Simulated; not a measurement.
# From PBEsol to G0W0: MoS2/WS2 (heterobilayer), part 2 of 2

How far does one-shot GW move the PBEsol gap of MoS2/WS2 (heterobilayer)?

PBEsol, then G0W0 on it, plane waves, PAW. Known limits of the many-body steps: finite bands, screening cutoff and k mesh; no spin-orbit coupling in G0W0.

So far. Step 2 (The PBEsol band structure): Over mesh and path the gap is 1.106 eV, from k = Γ to k = (0.167, 0.167, 0.000). The least direct gap found is 1.813 eV, at k = (0.333, 0.333, 0.000). On the 9×9×1 mesh alone the same run gives 1.181 eV, so that mesh misses an edge of PBEsol: 1.181 − 1.106 = +0.075 eV. The program's warnings for this run: pseudo functional mismatch; xc potential rough in thin density.

In doubt: masses and optical values from hybrid runs of this build are listed as unsure (in some of the runs), which bears on the screening that GW takes from such a start.

## Step 3: The quasiparticle correction

G0W0 replaces the xc potential by a self-energy built once from the orbitals of the start. Levels are corrected in the window of bands that the input names, at points of the mesh.

This step: G0W0 on PBEsol, plane waves, PAW.

File input.yaml:

```yaml
crystal:
  lattice:
    - [3.1191152314, 0.0, 0.0]
    - [-1.5595576157, 2.7012330277, 0.0]
    - [0.0, 0.0, 41.1]
  atoms:
    - { symbol: Mo, position: [0.3333333333, 0.6666666667, 0.4289241179] }
    - { symbol: S, position: [0.6666666667, 0.3333333333, 0.4668383711] }
    - { symbol: S, position: [0.6666666667, 0.3333333333, 0.3908891087] }
    - { symbol: W, position: [0.6666666667, 0.3333333333, 0.5708371554] }
    - { symbol: S, position: [0.0, 0.0, 0.6091108913] }
    - { symbol: S, position: [0.0, 0.0, 0.5325929808] }
  periodic: [true, true, false]
kpoints:
  mp_grid: { grid: [9, 9, 1] }
hamiltonian:
  xc: pbesol
  pseudopotentials: { kind: paw, paw: { folder: "./paw" } }
scf:
  occupations: { method: fixed }
  convergence: { dr2_threshold: 1.0e-10 }
gw:
  n_empty_bands: 671
  ecut_chi: 90.0
  qp_bands: [v2, c2]
  qp_kpoints: band_edges
  screening: { model: contour_deformation }
```

Started as:

```
dft run input.yaml --threads 3 --pin off --max-ram 92160MiB --backend cuda --events-out ev --progress --plain --runs-dir out --devices 1 --max-vram 13GiB
```

Numbers of over 12 decimals in the logs are rounded to 6 here.

Log:

```text
[...]
GPUs: using 1 of 1 available (devices: 1).
[...]
GPU FFT provider: cuFFT
GPU libraries: cuBLAS 13.8.2, cuFFT 12.4.0, cuSOLVER 12.3.4
Crystal: 6 atoms, lattice volume = 346.286 Å³
Basis set: ecut = 420 eV, 6713 PW (Γ)
Bands: 32, of which v1, the nominal top of the filled ones, is band 26 counted from 1 (25 counted from 0)
Symmetry: 6 space group operations
[...]
k-points: 12 of 81 (time reversal used)
[...]
GPU buffer pool allocated for 165888 grid points (all kernels)
[...]
SCF iter   1: F=—  HF=-18702.006096 eV  |F-HF|=—  |Δ(HF+E_count)|=         —  Δρ=3.76e-2  dr2=6.75e0  ethr=3.10e-3  ⟨swp⟩=8.2  Hψ=2504  notcnv=0  defer=40
[...]
SCF iter  17: F=-18700.214846 eV  HF=-18700.214846 eV  |F-HF|=2.87e-10  |Δ(HF+E_count)|=  1.35e-10  Δρ=3.65e-8  dr2=2.78e-11  ethr=1.00e-12  ⟨swp⟩=2.4  Hψ=949  notcnv=0
SCF 1 converged in 17 iterations: F = -18700.214846 eV  dr2 = 2.78e-11
[...]
NSCF: frozen V_eff on 12 k-points, pencils in batches of 32, up to order 128
the band table was solved once the SCF had ended and its energy, with any forces and stress, was formed, with the checks that follow a solve (2325 applications of the Hamiltonian). They found nothing against the state; the energy, forces and stress were not computed again (output.eigenvalues in the input reference)
[...]
NSCF: frozen V_eff on 12 k-points
G₀W₀ screening: q 1/12
[... further progress lines ...]
[...]
SCF converged after 17 iterations
Free energy (F): -18700.214846 eV
[...]
Internal energy: -18700.214846 eV  (E = F + TS)
E sigma→0 (E₀):  -18700.214846 eV
Fermi energy:    -5.174343 eV
[...]
--- Band table (eV; the first three rows and the last of 12) ---
  k-point 0: bands = [... 22 lower, -7.3003, -7.2278, -6.2346, -5.1743, -2.9836, -2.9836, -2.7531, -2.7531, ... 2 higher]
  k-point 1: bands = [... 22 lower, -7.2529, -6.7837, -6.2607, -5.5379, -3.1719, -3.1299, -2.9757, -2.9687, ... 2 higher]
  k-point 2: bands = [... 22 lower, -7.5384, -6.9657, -6.6251, -6.4329, -3.7614, -3.3516, -3.3039, -3.0553, ... 2 higher]
  k-point 11: bands = [... 22 lower, -8.3162, -8.0383, -5.8545, -5.8064, -3.9930, -3.7439, -2.9003, -2.6424, ... 2 higher]
--- G₀W₀: contour deformation, 7 samples at zero and on the imaginary axis and 2 off it, 81 q-points, 671 empty bands' worth ---
  eigenvalues of the whole cell's RPA ε∞ on this k-mesh (on a slab, of 1 + 4πα/V) = 1.2453, 4.9801, 4.9801; static W/v taken at q = 0 is 0.376118
  gw.qp_kpoints: band_edges: 10 of 12 stored k-points solved, in 1 pass; an edge of the gap read off the rows below is read off those points alone
    valence top: of the k-points left out ik 8 came nearest to being solved in a further pass, in band 25 (counted from 1, as in the quasiparticle table): it holds the edge there only if its correction is more favourable than any solved in that band by at least 1.058 eV; those differ by 0.280 eV
    conduction bottom: of the k-points left out ik 8 came nearest to being solved in a further pass, in band 27 (counted from 1, as in the quasiparticle table): it holds the edge there only if its correction is more favourable than any solved in that band by at least 0.533 eV; those differ by 0.193 eV
    ik  band        ε_KS         Σx   Σc(E_QP)       V_xc       Z   E_QP_lin       E_QP  E_QP is
     0    25     -6.2346   -18.4512     1.0125   -17.3228  0.7368    -6.3507    -6.3505  root
     0    26     -5.1743   -19.2955     0.6061   -18.6166  0.7454    -5.2472    -5.2471  root
     0    27     -2.9836   -13.7205    -4.0599   -18.3947  0.7370    -2.3606    -2.3694  root
     0    28     -2.9836   -13.7205    -4.0599   -18.3947  0.7370    -2.3606    -2.3694  root
     1    25     -6.2607   -18.7148     1.0490   -17.5557  0.7365    -6.3710    -6.3707  root
     1    26     -5.5379   -19.2802     0.7960   -18.4007  0.7438    -5.6215    -5.6214  root
     1    27     -3.1719   -13.5065    -3.9977   -18.0703  0.7327    -2.5979    -2.6059  root
     1    28     -3.1299   -13.7732    -4.1123   -18.5038  0.7394    -2.5026    -2.5116  root
     2    25     -6.6251   -19.0633     1.2178   -17.7250  0.7361    -6.7460    -6.7456  root
     2    26     -6.4329   -19.2505     1.1635   -18.0219  0.7340    -6.4981    -6.4980  root
     2    27     -3.7614   -13.3705    -3.8189   -17.7295  0.7440    -3.2154    -3.2214  root
     2    28     -3.3516   -14.3743    -3.9335   -18.9026  0.7310    -2.7484    -2.7569  root
     3    25     -7.1124   -19.6258     1.9218   -17.5159  0.7306    -7.3013    -7.3005  root
     3    26     -6.8844   -18.9555     1.3632   -17.5259  0.7284    -6.9510    -6.9508  root
     3    27     -3.5478   -14.0993    -4.1282   -18.8441  0.7359    -2.9224    -2.9313  root
     3    28     -3.5160   -15.3943    -4.1665   -20.2613  0.7270    -2.8036    -2.8156  root
     5    25     -6.4394   -19.1429     1.1698   -17.8712  0.7347    -6.5415    -6.5414  root
     5    26     -6.1644   -19.3099     1.0963   -18.1236  0.7388    -6.2545    -6.2543  root
     5    27     -3.7195   -13.3253    -3.7394   -17.5848  0.7448    -3.1941    -3.1995  root
     5    28     -3.4429   -13.6993    -3.9124   -18.1976  0.7384    -2.8495    -2.8571  root
     6    25     -6.7670   -19.4832     1.3561   -17.9906  0.7368    -6.9038    -6.9035  root
     6    26     -6.7186   -19.7240     1.3060   -18.3967  0.7265    -6.7399    -6.7399  root
     6    27     -3.9882   -13.5510    -3.7079   -17.8060  0.7471    -3.4354    -3.4411  root
     6    28     -3.6088   -14.0612    -3.9509   -18.6176  0.7409    -2.9955    -3.0034  root
     7    25     -6.6132   -19.0205     1.3321   -17.4973  0.7446    -6.8050    -6.8042  root
     7    26     -6.5067   -19.3041     1.2411   -18.0105  0.7326    -6.5593    -6.5592  root
     7    27     -3.6479   -14.6499    -4.0367   -19.3298  0.7359    -2.9954    -3.0047  root
     7    28     -3.1840   -15.2149    -4.3061   -20.1807  0.7321    -2.5127    -2.5243  root
     9    25     -6.6232   -19.3687     1.1939   -18.0803  0.7372    -6.7178    -6.7176  root
     9    26     -6.5153   -19.6009     1.1529   -18.4142  0.7331    -6.5492    -6.5492  root
     9    27     -3.9023   -13.8463    -3.7358   -18.1445  0.7462    -3.3337    -3.3399  root
     9    28     -3.2963   -13.8063    -3.9522   -18.3269  0.7419    -2.7202    -2.7278  root
    10    25     -6.2051   -18.8311     0.8034   -17.9258  0.7469    -6.3072    -6.3070  root
    10    26     -6.1476   -19.2182     0.7509   -18.4907  0.7357    -6.1242    -6.1241  root
    10    27     -3.6683   -15.8378    -3.9822   -20.5131  0.7285    -2.9642    -2.9754  root
    10    28     -3.2799   -15.5193    -3.9481   -20.0543  0.7436    -2.6854    -2.6930  root
    11    25     -5.8545   -19.2863     0.4279   -18.9477  0.7356    -5.7653    -5.7651  root
    11    26     -5.8064   -18.8159     0.4875   -18.2411  0.7515    -5.8938    -5.8937  root
    11    27     -3.9930   -16.1803    -3.7769   -20.6701  0.7320    -3.2698    -3.2802  root
    11    28     -3.7439   -15.8434    -3.6895   -20.1229  0.7518    -3.1477    -3.1540  root
```

Run time: 2.4 min. Hardware: 1 × NVIDIA H100 80GB HBM3 (shared by 6 runs) with 3 threads of AMD EPYC 7R13 (Zen 3), shared host; peak memory 3.2 GiB; 2.5 min of CPU time.

Numbers from this step:

```
bands summed                                    : 697
plane waves in the screening matrix             : 717
q-points in the mesh                            : 81
G0W0 gap over the corrected points              : 1.806 eV
k of the valence top                            : 0, 0, 0
k of the conduction bottom                      : 0.1111, 0.2222, 0
starting gap on the mesh                        : 1.181 eV
Z at the valence top                            : 0.7454
Z at the conduction bottom                      : 0.7471
least direct G0W0 gap over the corrected points : 2.485 eV
```

Over 10 of 12 irreducible mesh points the G0W0 gap is 1.806 eV, from k = Γ to k = (0.111, 0.222, 0.000). The PBEsol gap of this run on the mesh is 1.181 eV. Other states bound it: the two that bound the G0W0 gap lie 1.186 eV apart in PBEsol, so state for state the correction is 1.806 − 1.186 = +0.620 eV, while gap against gap it is 1.806 − 1.181 = +0.625 eV. The program's warnings for this run: pseudo functional mismatch.

Labels follow the order of the start: v1 is the top filled band, c1 the lowest empty one; levels that stay degenerate share a row, the window can cut a multiplet, doubted levels are not marked in this list, bands outside the window were not corrected, and the list may be a part of the corrected levels. The levels before and after the correction (eV, zero at the valence-band top of each column):

|  | conduction bottom | valence top |
| --- | --- | --- |
| Kohn-Sham | 1.18 | 0.00 |
| G0W0 | 1.81 | 0.00 |

|  | level | occupation | energy (eV) |
| --- | --- | --- | --- |
| Kohn-Sham | Γ v2 | 2 | -1.060 |
| Kohn-Sham | Γ v1 | 2 | 0.000 |
| Kohn-Sham | Γ c1-c2 | 0 | 2.191 |
| Kohn-Sham | (0.111 0.222 0) v2 | 2 | -1.593 |
| Kohn-Sham | (0.111 0.222 0) v1 | 2 | -1.544 |
| Kohn-Sham | (0.111 0.222 0) c1 | 0 | 1.186 |
| Kohn-Sham | (0.111 0.222 0) c2 | 0 | 1.566 |
| G0W0 | Γ v2 | 2 | -1.103 |
| G0W0 | Γ v1 | 2 | 0.000 |
| G0W0 | Γ c1-c2 | 0 | 2.878 |
| G0W0 | (0.111 0.222 0) v2 | 2 | -1.656 |
| G0W0 | (0.111 0.222 0) v1 | 2 | -1.493 |
| G0W0 | (0.111 0.222 0) c1 | 0 | 1.806 |
| G0W0 | (0.111 0.222 0) c2 | 0 | 2.244 |

The parts of the quasiparticle energy for the two states that bound the G0W0 gap, in eV on the run's own scale (QP = start + Σx + Σc − Vxc, with Σc at the quasiparticle energy):

| edge | k | band | start | Σx | Σc | Vxc | Z | QP |
| --- | --- | --- | --- | --- | --- | --- | --- | --- |
| valence top | Γ | 26 | −5.174 | −19.296 | 0.606 | −18.617 | 0.745 | −5.247 |
| conduction bottom | (0.111, 0.222, 0.000) | 27 | −3.988 | −13.551 | −3.708 | −17.806 | 0.747 | −3.441 |

## Step 4: Spin-orbit coupling

This run has two-component orbitals with spin-orbit coupling.

This step: DFT, PBEsol with spin-orbit coupling, plane waves, PAW.

input.yaml: that of step 3 with these lines changed.

```diff
@@ -15,13 +15,19 @@
   mp_grid: { grid: [9, 9, 1] }
+  band_path:
+    path:
+      - [0.0, 0.0, 0.0]
+      - [0.5, 0.0, 0.0]
+      - [0.3333333333, 0.3333333333, 0.0]
+      - [0.1666666667, 0.1666666667, 0.0]
+    npoints: 1
 hamiltonian:
   xc: pbesol
-  pseudopotentials: { kind: paw, paw: { folder: "./paw" } }
+  pseudopotentials: { kind: paw_fr, paw: { folder: "./paw" } }
 scf:
-  occupations: { method: fixed }
-  convergence: { dr2_threshold: 1.0e-10 }
-gw:
-  n_empty_bands: 671
-  ecut_chi: 90.0
-  qp_bands: [v2, c2]
-  qp_kpoints: band_edges
-  screening: { model: contour_deformation }
+  occupations: { method: fermi_dirac, width: 0.02 }
+  n_extra_bands: 12
+magnetization:
+  noncollinear: true
+  spin_orbit: true
+output:
+  eigenvalues: true
```

Log:

```text
[...]
GPUs: using 1 of 1 available (devices: 1).
[...]
non-collinear run that drives no moment, with spin-orbit: no starting moment large enough to seed its density (crystal.atoms[].spin), no starting occupations that ask for one, no magnetisation constraint and no magnetic field, so the semilocal B_xc is pinned to zero
[...]
GPU FFT provider: cuFFT
GPU libraries: cuBLAS 13.8.2, cuFFT 12.4.0, cuSOLVER 12.3.4
Crystal: 6 atoms, lattice volume = 346.286 Å³
Basis set: ecut = 420 eV, 6713 PW (Γ)
Bands: 64, of which v1, the nominal top of the filled ones, is band 52 counted from 1 (51 counted from 0)
Symmetry: 6 space group operations + 6 with time reversal
[...]
k-points: 12 of 81 (time reversal used)
Projection manifold: j_resolved (fully-relativistic pseudo-atomic orbitals)
[...]
GPU buffer pool allocated for 165888 grid points (all kernels)
[...]
SCF iter   1: F=—  HF=-18727.330812 eV  |F-HF|=—  |Δ(HF+E_count)|=         —  Δρ=3.79e-2  dr2=6.84e0  dr2_m=0.00e0 (ungated)  ethr=3.10e-3  |M|=0.00e0 ∫|m|=0.00e0 μB  |m|>n=0.0e0 m-floor=0.0e0 τ_xc=0.0e0  β_m=0.30  ⟨swp⟩=13.6  Hψ=6441  notcnv=0
[...]
spin=Noncollinear: Resta preconditioning applied to the charge; magnetization (m_x, m_y, m_z) channels mix plain (no charge-response kernel on spin).
SCF iter   2: F=—  HF=-18725.908219 eV  |F-HF|=—  |Δ(HF+E_count)|=    1.42e0  Δρ=1.71e-2  dr2=1.27e0  dr2_m=0.00e0 (ungated)  ethr=3.10e-3  |M|=0.00e0 ∫|m|=0.00e0 μB  |m|>n=0.0e0 m-floor=0.0e0 τ_xc=0.0e0  β_m=0.34  ⟨swp⟩=4.2  Hψ=1747  notcnv=0  defer=72
[...]
SCF iter  13: F=-18725.506581 eV  HF=-18725.506581 eV  |F-HF|=4.60e-8  |Δ(HF+E_count)|=   1.64e-9  Δρ=2.98e-6  dr2=6.48e-8  dr2_m=0.00e0 (ungated)  ethr=1.92e-10  |M|=0.00e0 ∫|m|=0.00e0 μB  |m|>n=0.0e0 m-floor=0.0e0 τ_xc=0.0e0  ⟨swp⟩=19.2  Hψ=4056  notcnv=0
SCF 1 converged in 13 iterations: F = -18725.506581 eV  dr2 = 6.48e-8
[...]
concurrent solve slots: 2 of 3 are kept, ahead of what memory takes: no pass of the eigensolver takes more rounds on 2
[...]
SCF converged after 13 iterations
Magnetization: |M| = 0.0000 μB,  M = (+0.0000, +0.0000, +0.0000) μB
Absolute magnetization: 0.0000 μB (∫|m|)
  site 0: m = (+0.0000, +0.0000, +0.0000) μB, |m| = 0.0000 μB  (R = 0.98 Å)
  site 1: m = (+0.0000, +0.0000, +0.0000) μB, |m| = 0.0000 μB  (R = 0.98 Å)
  site 2: m = (+0.0000, +0.0000, +0.0000) μB, |m| = 0.0000 μB  (R = 0.98 Å)
  site 3: m = (+0.0000, +0.0000, +0.0000) μB, |m| = 0.0000 μB  (R = 0.99 Å)
  site 4: m = (+0.0000, +0.0000, +0.0000) μB, |m| = 0.0000 μB  (R = 0.99 Å)
  site 5: m = (+0.0000, +0.0000, +0.0000) μB, |m| = 0.0000 μB  (R = 0.99 Å)
Free energy (F): -18725.506581 eV
[...]
Internal energy: -18725.506581 eV  (E = F + TS)
E sigma→0 (E₀):  -18725.506581 eV
Fermi energy:    -4.625141 eV
[...]
--- Band table (eV; the first three rows and the last of 12) ---
  k-point 0: bands = [... 48 lower, -6.2118, -6.2118, -5.1642, -5.1642, -3.0211, -3.0211, -2.9603, -2.9603, ... 8 higher]
  k-point 1: bands = [... 48 lower, -6.2450, -6.2423, -5.5351, -5.5238, -3.2047, -3.1877, -3.1472, -3.1378, ... 8 higher]
  k-point 2: bands = [... 48 lower, -6.6122, -6.6047, -6.4344, -6.4157, -3.7806, -3.7651, -3.3938, -3.3804, ... 8 higher]
  k-point 11: bands = [... 48 lower, -6.0026, -5.9249, -5.7800, -5.5972, -3.9970, -3.9936, -3.7943, -3.7504, ... 8 higher]
```

Elapsed: 12 s, on 1 × NVIDIA H100 80GB HBM3 (shared by 6 runs) with 3 threads; peak memory 1.1 GiB.

Numbers from this step:

| Quantity | Value |
| --- | --- |
| gap | 1.031 eV |
| valence top at | Γ |
| conduction bottom at | k = (0.167, 0.167, 0.000) |
| least direct gap | 1.600 eV |
| cell height | 41.10 Å |
| thickness between outer atoms | 8.969 Å |
| ionisation potential (top face) | 5.079 eV |
| electron affinity (top face) | 4.049 eV |

Over mesh and listed points the gap is 1.031 eV, from k = Γ to k = (0.167, 0.167, 0.000). The least direct gap found is 1.600 eV, at k = (0.333, 0.333, 0.000). On the 9×9×1 mesh alone the same run gives 1.115 eV, so that mesh misses an edge of PBEsol+SOC: 1.115 − 1.031 = +0.084 eV. PBEsol+SOC against PBEsol: 1.031 − 1.106 = −0.075 eV, with the same mesh, set of files (read in its fully relativistic form for the spin-orbit run) and cutoff, and both edges at the same k points. The spin-orbit run sees mesh and listed points alone, so its gap is an upper bound: the coupling can move an edge off these points, the more so as this crystal has no centre of inversion, and the change over the zone, its sign included where it is small, is not known. The program's warnings for this run: pseudo functional mismatch.

## Step 5: The runs together

Each gap is the least one over the points named; times are wall times on shared hosts, not benchmarks. A G0W0 time includes the run's own self-consistent start. Runs with listed points see these and the mesh alone, so an edge that moves elsewhere is missed. Rows marked * are further runs, not shown as steps, whose inputs differ from the G0W0 step on the same start in the columns given; solver thresholds can differ too.

| level | mesh | files, cutoff | bands summed, screening | points | gap (eV) | valence top | conduction bottom | least direct gap (eV) | time |
| --- | --- | --- | --- | --- | --- | --- | --- | --- | --- |
| PBEsol | 9×9×1 | soft_1 PAW, 420 eV | - | mesh and path | 1.106 | Γ | (0.167, 0.167, 0.000) | 1.813 | 14 s |
| PBEsol+SOC | 9×9×1 | soft_1 PAW, 420 eV | - | mesh and listed points | 1.031 | Γ | (0.167, 0.167, 0.000) | 1.600 | 12 s |
| G0W0@PBEsol* | 9×9×1 | soft_1 PAW, 420 eV | 304, 50 eV | 10 of 12 irreducible mesh points | 1.745 | Γ | (0.111, 0.222, 0.000) | 2.499 | 62 s |
| G0W0@PBEsol | 9×9×1 | soft_1 PAW, 420 eV | 697, 90 eV | 10 of 12 irreducible mesh points | 1.806 | Γ | (0.111, 0.222, 0.000) | 2.485 | 2.4 min |

## Step 6: What came out

```yaml
pbesol_gap_over_mesh_and_path: 1.106 eV, from k = Γ to k = (0.167, 0.167, 0.000)
g0w0_pbesol_gap_over_10_of_12_irreducible_mesh_points: 1.806 eV, from k = Γ to k = (0.111, 0.222, 0.000)
pbesol_soc_gap_over_mesh_and_listed_points: 1.031 eV
gw_settings: 9×9×1 mesh, 671 empty bands, screening to 90 eV
known_limits: finite bands, screening cutoff and k mesh; no spin-orbit coupling in G0W0
```

What this shows: Over 10 of 12 irreducible mesh points the G0W0 gap is 1.806 eV, from k = Γ to k = (0.111, 0.222, 0.000). The PBEsol gap of this run on the mesh is 1.181 eV. Other states bound it: the two that bound the G0W0 gap lie 1.186 eV apart in PBEsol, so state for state the correction is 1.806 − 1.186 = +0.620 eV, while gap against gap it is 1.806 − 1.181 = +0.625 eV. The valence state moves by −5.247 − (−5.174) = −0.073 eV and the conduction state by −3.441 − (−3.988) = +0.547 eV, on the run's own scale; with 304 bands the edge states move by +0.258 and +0.816 eV, so the split between the edges depends on the bands and cutoff. Over mesh and path, PBEsol puts the conduction bottom at k = (0.167, 0.167, 0.000), where no G0W0 correction was computed. The G0W0 gap over the whole zone is therefore not known from this run; at its settings it can only be equal to or under the 1.806 eV found, and no correction is carried over from another point. For the start itself the gap is 1.106 eV over mesh and path and 1.181 eV on the mesh of the G0W0 run. From 304 bands and 50 eV to 697 bands and 90 eV the gap moves by 1.806 − 1.745 = +0.061 eV; bands and screening cutoff rise together, so their parts are not told apart. Two runs can't test a law of convergence, so the limit is not known. G0W0 on other starts in this series, not shown as steps and not all at these settings: 2.009 eV on HSE06 (9×9×1, soft_1 PAW, 338 bands, 54 eV). PBEsol+SOC against PBEsol: 1.031 − 1.106 = −0.075 eV, with the same mesh, set of files (read in its fully relativistic form for the spin-orbit run) and cutoff, and both edges at the same k points. The spin-orbit run sees mesh and listed points alone, so its gap is an upper bound: the coupling can move an edge off these points, the more so as this crystal has no centre of inversion, and the change over the zone, its sign included where it is small, is not known. What spin-orbit coupling does to the G0W0 levels was not computed, so no sum with the G0W0 gap is formed. For the G0W0 step: the program's warnings for this run: pseudo functional mismatch. For the further run with 304 bands on the 9×9×1 mesh, the program warns: pseudo functional mismatch. The G0W0 runs are scalar-relativistic. No pair of G0W0 runs that differ in the mesh alone is shown (9×9×1 is a supercell whose nearest images lie 28 Å apart), so the error from the mesh is not known here. G0W0 is shown with one set of atomic data (soft_1 PAW), so the error from the files is not known here.

[Paths, hosts, dates, memory and timing lines, banners, echoed tables and standing remarks are left out of the program output.]

[Logs are printed without paths, hosts, clocks, repeated set-up lines and the standing remarks that a program may print on its own settings, such as how far it seeks lower states.]

[Runs of the session that timed out or met a known fault of the program may be left out.]

[Cells called generated may have been cut or substituted from an entry of the Crystallography Open Database or the Materials Project.]

[Hosts, paths, dates, database ids (printed as entryN), source tags and the programs' standing remarks are cut or masked in the printed files.]
